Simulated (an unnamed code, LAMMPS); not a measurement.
# Ge in place of Si at several sites of amorphous Si0.85C0.15 (148 atoms)

Aim: make Ge in place of Si at several sites of amorphous Si0.85C0.15 (148 atoms), relax each, and compare their energies.

Calculated with the unnamed code; Kohn-Sham DFT, PBE, PAW (set soft_2), plane waves.

### 1. Set-up

The cell holds 148 atoms: 126 Si and 22 C. Its edges and angles: a = 13.515 Å, b = 13.515 Å, c = 13.515 Å, α = 90.0°, β = 90.0°, γ = 90.0°. 148 atoms (126 Si, 22 C) placed at random at 2.56 g/cm³, melted at 4500 K for 10 ps at fixed volume with the Erhart-Albe potential (Erhart and Albe, Phys. Rev. B 71, 035211 (2005)). Quenched from 4500 K to 100 K at 50 K/ps and fixed volume, held 5 ps.

Limits known from the start: The quench rate of 50 K/ps far exceeds what a furnace or splat quench reaches, so expect more defects and frozen-in strain than in a real sample. The starting topology of bonds comes from the classical model, and needn't be the one that DFT or experiment would give. Sampling is at Γ alone, for a cell whose shortest periodic width is 14 Å.

### 2. Single point at the start

A single point comes first, to see the forces before anything moves.

File input.yaml:

```yaml
crystal:
  lattice:
    - [13.5152, 0.0, 0.0]
    - [0.0, 13.5152, 0.0]
    - [0.0, 0.0, 13.5152]
  atoms:
    - { symbol: Si, position: [0.53874, 0.14648, 0.98539] }
    - { symbol: Si, position: [0.1682, 0.99174, 0.31185] }
    - { symbol: Si, position: [0.95724, 0.84682, 0.64095] }
    - { symbol: Si, position: [0.75723, 0.59739, 0.92284] }
    - { symbol: Si, position: [0.33257, 0.03588, 0.85059] }
    - { symbol: Si, position: [0.36934, 0.25097, 0.07499] }
    - { symbol: Si, position: [0.83973, 0.88148, 0.50113] }
    - { symbol: Si, position: [0.6287, 0.13798, 0.44766] }
    - { symbol: Si, position: [0.99861, 0.23858, 0.2841] }
    - { symbol: Si, position: [0.52987, 0.34583, 0.89535] }
    - { symbol: Si, position: [0.10779, 0.32376, 0.932] }
    - { symbol: Si, position: [0.94363, 0.16867, 0.0623] }
    - { symbol: Si, position: [0.99939, 0.44972, 0.89079] }
    - { symbol: Si, position: [0.6757, 0.76823, 0.93405] }
    - { symbol: Si, position: [0.60362, 0.10191, 0.82411] }
    - { symbol: Si, position: [0.07265, 0.06568, 0.99552] }
    - { symbol: Si, position: [0.05865, 0.94636, 0.86598] }
    - { symbol: Si, position: [0.63376, 0.46648, 0.09404] }
    - { symbol: Si, position: [0.8899, 0.61828, 0.80388] }
    - { symbol: Si, position: [0.10442, 0.32672, 0.10742] }
    - { symbol: Si, position: [0.5393, 0.85707, 0.41847] }
    - { symbol: Si, position: [0.38, 0.63394, 0.10118] }
    - { symbol: Si, position: [0.96208, 0.82472, 0.94902] }
    - { symbol: Si, position: [0.41054, 0.5928, 0.33456] }
    - { symbol: Si, position: [0.76868, 0.67316, 0.39671] }
    - { symbol: Si, position: [0.47994, 0.47065, 0.56936] }
    - { symbol: Si, position: [0.1153, 0.62087, 0.57743] }
    - { symbol: Si, position: [0.36489, 0.39308, 0.47772] }
    - { symbol: Si, position: [0.28466, 0.53087, 0.42793] }
    - { symbol: Si, position: [0.68383, 0.87873, 0.32635] }
    - { symbol: Si, position: [0.47669, 0.46318, 0.25716] }
    - { symbol: Si, position: [0.9383, 0.97235, 0.20046] }
    [... 110 atom lines left out ...]
    - { symbol: C, position: [0.45549, 0.95679, 0.64557] }
    - { symbol: C, position: [0.17915, 0.87198, 0.12682] }
    - { symbol: C, position: [0.85051, 0.37897, 0.65751] }
    - { symbol: C, position: [0.62726, 0.68164, 0.70377] }
    - { symbol: C, position: [0.76954, 0.16127, 0.24215] }
    - { symbol: C, position: [0.9807, 0.27765, 0.14613] }
kpoints:
  mp_grid: { grid: [1, 1, 1] }
hamiltonian:
  xc: pbe
scf:
  occupations: { method: gaussian, width: 0.025 }
output:
  forces: true
```

Started as:

```bash
dft run input.yaml --threads 4 --pin off --max-ram 8192MiB --backend cpu --events-out ev --progress --plain --runs-dir out
```

Numbers of over 12 decimals in the logs are rounded to 6 here.

The program printed:

```text
[...]
Pseudopotentials: kind: paw
Pseudopotential: Si, paw, valence charge 4, recommended cutoff 420 eV (normal), Si.paw
Pseudopotential: C, paw, valence charge 4, recommended cutoff 420 eV (normal), C.paw
[... 5 lines on functional and potentials left out ...]
Crystal: 148 atoms, lattice volume = 2468.695 Å³
Basis set: ecut = 420 eV, 48489 PW (Γ), exchange–correlation on 192×192×192 points (8 copies of the dense FFT grid, shifted against one another)
Bands: 444, of which v1, the nominal top of the filled ones, is band 296 counted from 1 (295 counted from 0)
Symmetry: 1 space group operations
Space group: P1 (ITA 1), of the structure as read, at distance tolerance 1.4e-4 Å
k-points: 1
[... 5 lines on functional and potentials left out ...]
Initial density: superposition of atomic densities (neutral atoms: chi_scale 0, normalization atom), corrected by the library's trained network
Initial wavefunctions: pseudopotential atomic-orbital guess
[...]
SCF iter   1: F=—  HF=-85573.103874 eV  |F-HF|=—  |Δ(HF+E_count)|=         —  Δρ=4.85e-3  dr2=1.64e0  ethr=1.77e-3  ⟨swp⟩=6.0  Hψ=2057  notcnv=0  defer=65
preconditioner: auto → Kerker (q_TF=auto, 2.150 Å⁻¹)  [metal: Δε(μ)=0.011 eV  Ē_g=8.381 eV  σ=0.025 eV  W_gap=0.24  n_scr=436 (ndim 8)  ℏωp=18.2 eV  f_vac=0.000  D(μ)=86.25/eV (n_scr^D=690)]
[...]
SCF iter   9: F=—  HF=-85572.897151 eV  |F-HF|=—  |Δ(HF+E_count)|=   1.24e-7  Δρ=1.55e-6  dr2=1.96e-7  ethr=2.42e-10  ⟨swp⟩=2.0  Hψ=601  notcnv=0  defer=137
SCF iter  10: F=-85572.897151 eV  HF=-85572.897151 eV  |F-HF|=1.97e-8  |Δ(HF+E_count)|=   1.62e-8  Δρ=5.27e-7  dr2=3.41e-8  ethr=1.69e-11  ⟨swp⟩=3.0  Hψ=1042  notcnv=0
SCF 1 converged in 10 iterations: F = -85572.897151 eV  dr2 = 3.41e-8
[...]
SCF converged after 10 iterations
Free energy (F): -85572.897151 eV
Harris-Foulkes:  -85572.897151 eV  (|F-HF|=1.97e-8)
Internal energy: -85572.869779 eV  (E = F + TS)
E sigma→0 (E₀):  -85572.883465 eV
Entropy (-TS):   -0.027372 eV (-0.185 meV/atom)
Fermi energy:    7.540953 eV
--- Per-component energies (eV) ---
[...]
Σ components = -85572.897151   (vs F -85572.897151, Δ=0.00e0)
--- Forces (eV/Å), atoms counted from 1 ---
  atom   1  Si    -0.35872786     1.32226252    -0.64671961
  atom   2  Si     0.81173080    -0.19849173    -0.18216731
  atom   3  Si    -0.22408046     0.42953171    -0.05022023
  atom   4  Si     0.10937980    -0.09860769    -0.31550078
[...]
atom 148  C      0.19331747    -0.30403153     0.46025610
  max |Σ_I F_I| component: 3.67e-5 eV/Å
```

Wall time 25 s (4 threads of Arm Neoverse V2, shared host); peak memory 3 GiB; 98 s of CPU time.

Reading the cycles: dr2 is the Hartree energy of the density residual (eV), the measure of convergence; HF is the Harris–Foulkes estimate of the energy, which meets the free energy F at convergence.

The r.m.s. force at the start is 0.49 eV/Å.

### 3. Relaxation

With the cell held, the atoms are moved downhill towards a nearby minimum.

File input.yaml:

```yaml
crystal:
  lattice:
    - [13.5152, 0.0, 0.0]
    - [0.0, 13.5152, 0.0]
    - [0.0, 0.0, 13.5152]
  atoms:
    [... the 148 atom lines of step 2 ...]
kpoints:
  mp_grid: { grid: [1, 1, 1] }
hamiltonian:
  xc: pbe
scf:
  occupations: { method: gaussian, width: 0.025 }
output:
  forces: true
relax:
  f_tol: 0.05
  max_steps: 120
```

The program printed:

```text
[...]
Crystal: 148 atoms, lattice volume = 2468.695 Å³
Basis set: ecut = 420 eV, 48489 PW (Γ), exchange–correlation on 192×192×192 points (8 copies of the dense FFT grid, shifted against one another)
Bands: 444, of which v1, the nominal top of the filled ones, is band 296 counted from 1 (295 counted from 0)
Symmetry: 1 space group operations
[...]
k-points: 1
[...]
SCF iter   1: F=—  HF=-85573.103873 eV  |F-HF|=—  |Δ(HF+E_count)|=         —  Δρ=4.85e-3  dr2=1.64e0  ethr=1.77e-3  ⟨swp⟩=6.0  Hψ=2057  notcnv=0  defer=65
[...]
SCF iter   6: F=—  HF=-85572.897149 eV  |F-HF|=—  |Δ(HF+E_count)|=   1.01e-6  Δρ=2.99e-5  dr2=7.60e-5  ethr=9.66e-8  ⟨swp⟩=3.0  Hψ=604  notcnv=0  defer=137
SCF iter   7: F=-85572.897134 eV  HF=-85572.897151 eV  |F-HF|=1.65e-5  |Δ(HF+E_count)|=   1.76e-6  Δρ=1.40e-5  dr2=2.19e-5  ethr=1.06e-8  ⟨swp⟩=3.0  Hψ=1042  notcnv=0
SCF 1 converged in 7 iterations: F = -85572.897134 eV  dr2 = 2.19e-5
[...]
relax step   1: F+E_penalty+E_count = -85572.89713405 eV  Δ(F+E_penalty+E_count) = +0.000e0 eV  max|allowed force component| = 1.658e0 eV/Å  Δτ_max = 0.0000 Å  (7 SCF iters, dr2 threshold 6.25e-5 eV, accepted)
[...]
relax step   2: F+E_penalty+E_count = -85576.95464910 eV  Δ(F+E_penalty+E_count) = -4.058e0 eV  max|allowed force component| = 8.425e-1 eV/Å  Δτ_max = 0.1944 Å  (6 SCF iters, dr2 threshold 1.00e-4 eV, accepted)
[...]
relax step   3: F+E_penalty+E_count = -85578.24125364 eV  Δ(F+E_penalty+E_count) = -1.287e0 eV  max|allowed force component| = 7.281e-1 eV/Å  Δτ_max = 0.1943 Å  (6 SCF iters, dr2 threshold 4.44e-5 eV, accepted)
relax step   4: F+E_penalty+E_count = -85578.69535140 eV  Δ(F+E_penalty+E_count) = -4.541e-1 eV  max|allowed force component| = 3.651e-1 eV/Å  Δτ_max = 0.2000 Å  (6 SCF iters, dr2 threshold 1.00e-4 eV, accepted)
relax step   5: F+E_penalty+E_count = -85578.89335467 eV  Δ(F+E_penalty+E_count) = -1.980e-1 eV  max|allowed force component| = 2.363e-1 eV/Å  Δτ_max = 0.0864 Å  (6 SCF iters, dr2 threshold 3.35e-5 eV, accepted)
relax step   6: F+E_penalty+E_count = -85579.05353567 eV  Δ(F+E_penalty+E_count) = -1.602e-1 eV  max|allowed force component| = 3.104e-1 eV/Å  Δτ_max = 0.2000 Å  (6 SCF iters, dr2 threshold 1.40e-5 eV, accepted)
relax step   7: F+E_penalty+E_count = -85579.15941957 eV  Δ(F+E_penalty+E_count) = -1.059e-1 eV  max|allowed force component| = 4.349e-1 eV/Å  Δτ_max = 0.1646 Å  (6 SCF iters, dr2 threshold 4.04e-5 eV, accepted)
relax step   8: F+E_penalty+E_count = -85579.30735077 eV  Δ(F+E_penalty+E_count) = -1.479e-1 eV  max|allowed force component| = 3.991e-1 eV/Å  Δτ_max = 0.2000 Å  (6 SCF iters, dr2 threshold 1.00e-4 eV, accepted)
relax step   9: F+E_penalty+E_count = -85579.47753852 eV  Δ(F+E_penalty+E_count) = -1.702e-1 eV  max|allowed force component| = 4.468e-1 eV/Å  Δτ_max = 0.1951 Å  (6 SCF iters, dr2 threshold 1.00e-4 eV, accepted)
relax step  10: F+E_penalty+E_count = -85579.67356059 eV  Δ(F+E_penalty+E_count) = -1.960e-1 eV  max|allowed force component| = 3.742e-1 eV/Å  Δτ_max = 0.1971 Å  (6 SCF iters, dr2 threshold 1.00e-4 eV, accepted)
relax step  11: F+E_penalty+E_count = -85579.83873789 eV  Δ(F+E_penalty+E_count) = -1.652e-1 eV  max|allowed force component| = 3.961e-1 eV/Å  Δτ_max = 0.1953 Å  (6 SCF iters, dr2 threshold 9.82e-5 eV, accepted)
relax step  12: F+E_penalty+E_count = -85579.94364480 eV  Δ(F+E_penalty+E_count) = -1.049e-1 eV  max|allowed force component| = 3.661e-1 eV/Å  Δτ_max = 0.1368 Å  (6 SCF iters, dr2 threshold 1.00e-4 eV, accepted)
relax step  13: F+E_penalty+E_count = -85580.04008860 eV  Δ(F+E_penalty+E_count) = -9.644e-2 eV  max|allowed force component| = 2.358e-1 eV/Å  Δτ_max = 0.0943 Å  (6 SCF iters, dr2 threshold 1.00e-4 eV, accepted)
relax step  14: F+E_penalty+E_count = -85580.13528416 eV  Δ(F+E_penalty+E_count) = -9.520e-2 eV  max|allowed force component| = 2.540e-1 eV/Å  Δτ_max = 0.1406 Å  (6 SCF iters, dr2 threshold 2.31e-5 eV, accepted)
relax step  15: F+E_penalty+E_count = -85580.25141150 eV  Δ(F+E_penalty+E_count) = -1.161e-1 eV  max|allowed force component| = 2.529e-1 eV/Å  Δτ_max = 0.1163 Å  (6 SCF iters, dr2 threshold 2.68e-5 eV, accepted)
relax step  16: F+E_penalty+E_count = -85580.38210877 eV  Δ(F+E_penalty+E_count) = -1.307e-1 eV  max|allowed force component| = 2.341e-1 eV/Å  Δτ_max = 0.1190 Å  (6 SCF iters, dr2 threshold 6.34e-5 eV, accepted)
relax step  17: F+E_penalty+E_count = -85580.50068374 eV  Δ(F+E_penalty+E_count) = -1.186e-1 eV  max|allowed force component| = 4.121e-1 eV/Å  Δτ_max = 0.1853 Å  (6 SCF iters, dr2 threshold 4.69e-5 eV, accepted)
relax step  18: F+E_penalty+E_count = -85580.68869987 eV  Δ(F+E_penalty+E_count) = -1.880e-1 eV  max|allowed force component| = 6.007e-1 eV/Å  Δτ_max = 0.1949 Å  (6 SCF iters, dr2 threshold 1.00e-4 eV, accepted)
relax step  19: F+E_penalty+E_count = -85580.82357892 eV  Δ(F+E_penalty+E_count) = -1.349e-1 eV  max|allowed force component| = 4.435e-1 eV/Å  Δτ_max = 0.1951 Å  (6 SCF iters, dr2 threshold 1.00e-4 eV, accepted)
relax step  20: F+E_penalty+E_count = -85580.90217838 eV  Δ(F+E_penalty+E_count) = -7.860e-2 eV  max|allowed force component| = 5.031e-1 eV/Å  Δτ_max = 0.1536 Å  (6 SCF iters, dr2 threshold 1.00e-4 eV, accepted)
relax step  21: F+E_penalty+E_count = -85580.94713602 eV  Δ(F+E_penalty+E_count) = -4.496e-2 eV  max|allowed force component| = 1.452e-1 eV/Å  Δτ_max = 0.0661 Å  (6 SCF iters, dr2 threshold 1.00e-4 eV, accepted)
relax step  22: F+E_penalty+E_count = -85580.96281698 eV  Δ(F+E_penalty+E_count) = -1.568e-2 eV  max|allowed force component| = 1.251e-1 eV/Å  Δτ_max = 0.0217 Å  (6 SCF iters, accepted)
relax step  23: F+E_penalty+E_count = -85580.97205043 eV  Δ(F+E_penalty+E_count) = -9.233e-3 eV  max|allowed force component| = 1.145e-1 eV/Å  Δτ_max = 0.0213 Å  (6 SCF iters, accepted)
relax step  24: F+E_penalty+E_count = -85580.99026738 eV  Δ(F+E_penalty+E_count) = -1.822e-2 eV  max|allowed force component| = 1.152e-1 eV/Å  Δτ_max = 0.0680 Å  (6 SCF iters, dr2 threshold 9.73e-6 eV, accepted)
relax step  25: F+E_penalty+E_count = -85581.00900714 eV  Δ(F+E_penalty+E_count) = -1.874e-2 eV  max|allowed force component| = 1.877e-1 eV/Å  Δτ_max = 0.0944 Å  (6 SCF iters, dr2 threshold 1.11e-5 eV, accepted)
relax step  26: F+E_penalty+E_count = -85581.03449675 eV  Δ(F+E_penalty+E_count) = -2.549e-2 eV  max|allowed force component| = 5.170e-1 eV/Å  Δτ_max = 0.1852 Å  (6 SCF iters, dr2 threshold 3.52e-5 eV, accepted)
relax step  27: F+E_penalty+E_count = -85581.08791195 eV  Δ(F+E_penalty+E_count) = -5.342e-2 eV  max|allowed force component| = 3.914e-1 eV/Å  Δτ_max = 0.1043 Å  (6 SCF iters, dr2 threshold 1.00e-4 eV, accepted)
relax step  28: F+E_penalty+E_count = -85581.13252412 eV  Δ(F+E_penalty+E_count) = -4.461e-2 eV  max|allowed force component| = 3.418e-1 eV/Å  Δτ_max = 0.1967 Å  (6 SCF iters, dr2 threshold 8.78e-5 eV, accepted)
relax step  29: F+E_penalty+E_count = -85581.14092554 eV  Δ(F+E_penalty+E_count) = -8.401e-3 eV  max|allowed force component| = 1.455e-1 eV/Å  Δτ_max = 0.0692 Å  (6 SCF iters, dr2 threshold 6.70e-5 eV, accepted)
relax step  30: F+E_penalty+E_count = -85581.15167148 eV  Δ(F+E_penalty+E_count) = -1.075e-2 eV  max|allowed force component| = 1.860e-1 eV/Å  Δτ_max = 0.0923 Å  (6 SCF iters, dr2 threshold 3.84e-6 eV, accepted)
relax step  31: F+E_penalty+E_count = -85581.15831328 eV  Δ(F+E_penalty+E_count) = -6.642e-3 eV  max|allowed force component| = 8.431e-2 eV/Å  Δτ_max = 0.0457 Å  (6 SCF iters, dr2 threshold 6.27e-6 eV, accepted)
[...]
relax step  32: F+E_penalty+E_count = -85581.16117334 eV  Δ(F+E_penalty+E_count) = -2.860e-3 eV  max|allowed force component| = 4.642e-2 eV/Å  Δτ_max = 0.0195 Å  (6 SCF iters, accepted)
SCF converged after 6 iterations
Free energy (F): -85581.161173 eV
[...]
Internal energy: -85581.161170 eV  (E = F + TS)
E sigma→0 (E₀):  -85581.161172 eV
Entropy (-TS):   -0.000003 eV (-0.000 meV/atom)
Fermi energy:    7.663280 eV
[...]
Σ components = -85581.161173   (vs F -85581.161173, Δ=0.00e0)
--- Forces (eV/Å), atoms counted from 1 ---
  atom   1  Si     0.00180440    -0.00342988     0.00075289
  atom   2  Si    -0.00150775     0.00166979     0.00468802
  atom   3  Si    -0.00412429    -0.00077169     0.00282979
  atom   4  Si    -0.00278923    -0.00339268     0.00008211
[...]
atom 148  C     -0.00076284     0.00126120     0.00183076
  max |Σ_I F_I| component: 3.14e-5 eV/Å
--- Relaxed structure (32 steps of the walk, 32 accepted, 0 SCFs on fresh bases) ---
  F+E_penalty+E_count = -85581.16117334 eV   max|allowed force component| = 4.642e-2 eV/Å
  atoms:
    - { symbol: Si, position: [0.555761, 0.174141, 0.974440] }
    - { symbol: Si, position: [0.177592, 0.987964, 0.310325] }
    - { symbol: Si, position: [0.958982, 0.856617, 0.638918] }
    - { symbol: Si, position: [0.763343, 0.583703, 0.917472] }
[...]
- { symbol: C, position: [0.983563, 0.277557, 0.148028] }
```

Wall time 9.9 min (4 threads); peak memory 3 GiB; 39 min of CPU time.

The relaxation converged after 32 steps, 8.26 eV below its start, with a largest force component of 0.046 eV/Å.

(Part 1 of 3 ends here.)

[Logs are printed without paths, hosts, clocks, repeated set-up lines and the standing remarks that a program may print on its own settings, such as how far it seeks lower states.]

[Hosts, paths, dates, database ids (printed as entryN), source tags and the programs' standing remarks are cut or masked in the printed files.]
